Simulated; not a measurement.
## SrO (model cell, started as zinc blende): heat capacity C_V against temperature, fitted and tested on a withheld row

System: SrO (model cell, started as zinc blende), 1 Sr and 1 O in the cell, space group F-43m. Cell as run: a = 3.917, b = 3.917, c = 3.917 Å, angles 60.0, 60.0, 60.0°, 2 atoms. From the study “SrO (model cell, started as zinc blende): from the cell to its phonons”.

Method: DFT PBEsol, scalar-relativistic, plane waves, PAW; PAW set soft_1. Settings shared by all rows: cutoff 420 eV, 8×8×8 k-mesh, 4×4×4 q-mesh, fixed occupations, PAW set soft 1. The program's warnings: phonon interpolation lacks quadrupole term. Without the field, the optical modes at Γ form one degenerate level at 326 cm⁻¹. With the macroscopic field of the longitudinal modes the top of the zone-centre spectrum lies at 468 cm⁻¹, against 326 cm⁻¹ without it. The starting cell was built on a prototype and not taken from a measurement, so the phase need not exist. These are harmonic frequencies at zero temperature: anharmonic shifts, linewidths and thermal expansion are left out.

Harmonic thermodynamic functions per atom, from the density of states. Interpolated from a 4×4×4 q mesh.

The table, with one value held back:

```csv
temperature (K),heat capacity C_V (J/mol-atom/K)
0,0.00
50,5.65
100,11.93
200,19.23
300,22.00
400,?
500,23.79
600,24.13
700,24.34
800,24.48
900,24.57
1000,24.64
```

Q: What heat capacity C_V should the row at temperature = 400 K hold? Fit a suitable law to the other rows.

**Law.** At high temperature the harmonic heat capacity approaches 3R as C_V = 3R (1 − Θ²/20T² + b/T⁴), a parabola in 1/T², with Θ the second-moment Debye temperature. Only rows above 0.85 × 3R are used. In symbols, C_V = c0 + c1 w + c2 w², w = 10⁴/T², with heat capacity C_V in J/mol-atom/K.

**Fit.** Least squares on 7 rows gives c0 = 24.9364, c1 = -29.8909 and c2 = 31.1629.

```csv
temperature (K),w,computed,fit,computed − fit
300,0.11111,22.00,22.000,0.000
500,0.04,23.79,23.791,-0.001
600,0.027778,24.13,24.130,0.000
700,0.020408,24.34,24.339,0.001
800,0.015625,24.48,24.477,0.003
900,0.012346,24.57,24.572,-0.002
1000,0.01,24.64,24.641,-0.001
```

The intercept, 24.94, stands against 3R = 24.94 J/(mol K). From the linear term, Θ = √(−20 × 10⁴ c1 / c0) = 490 K.

**Prediction.** At temperature = 400 K, w = 0.0625, so the law predicts 23.190 J/mol-atom/K. The computed value is 23.19 J/mol-atom/K, within one unit of its last digit of the prediction. The row lies between fitted rows, so this is an interpolation. The miss is of the size of the rounding of the printed values.

Cost of the run (DFPT phonons, PBEsol, SrO, 2 atoms, k-mesh 8×8×8, cutoff 420 eV, q-mesh 4×4×4): 30 s of wall time on 4 threads of AMD EPYC 9R14 (Zen 4), shared host.

[Logs are printed without paths, hosts, clocks, repeated set-up lines and the standing remarks that a program may print on its own settings, such as how far it seeks lower states.]

[Hosts, paths, dates, database ids (printed as entryN), source tags and the programs' standing remarks are cut or masked in the printed files.]
